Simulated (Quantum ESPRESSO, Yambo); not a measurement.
An input for Quantum ESPRESSO 7.5 (WO2 (2H monolayer)):

```
&control
  calculation = 'nscf'
  prefix = 'x'
  outdir = 'o'
  pseudo_dir = 'pseudo'
/
&system
  ibrav = 0
  nat = 3
  ntyp = 2
  ecutwfc = 72.0
  nbnd = 84
  force_symmorphic = .true.
/
&electrons
  conv_thr = 1e-9
  electron_maxstep = 80
  diago_full_acc = .true.
  diago_thr_init = 5e-6
/
ATOMIC_SPECIES
  W 183.84 W.upf
  O 15.999 O.upf
CELL_PARAMETERS angstrom
  2.8338683982 -0.0000000000 0.0000000000
  -1.4169341991 2.4542020238 0.0000000000
  0.0000000000 0.0000000000 15.0000000000
ATOMIC_POSITIONS crystal
  W 0.3333333333 0.6666666667 0.5000000000
  O 0.6666666667 0.3333333333 0.5822991470
  O 0.6666666667 0.3333333333 0.4177008530
K_POINTS automatic
  9 9 1 0 0 0
```

```sh
OMP_NUM_THREADS=1 mpirun -n 4 pw.x -nk 4 -in pw.in > pw.out
```

Q: Estimate wall time and host memory on 4 MPI ranks of Arm Neoverse V2, shared host.

It took 15 s; on shared hardware allow 7.6 s to 30 s. Peak host memory was 0.46 GiB.

[Paths, hosts, dates, memory and timing lines, banners, echoed tables and standing remarks are left out of the program output.]

[Logs are printed without paths, hosts, clocks, repeated set-up lines and the standing remarks that a program may print on its own settings, such as how far it seeks lower states.]

[Runs of the session that timed out or met a known fault of the program may be left out.]

[Hosts, paths, dates, database ids (printed as entryN), source tags and the programs' standing remarks are cut or masked in the printed files.]
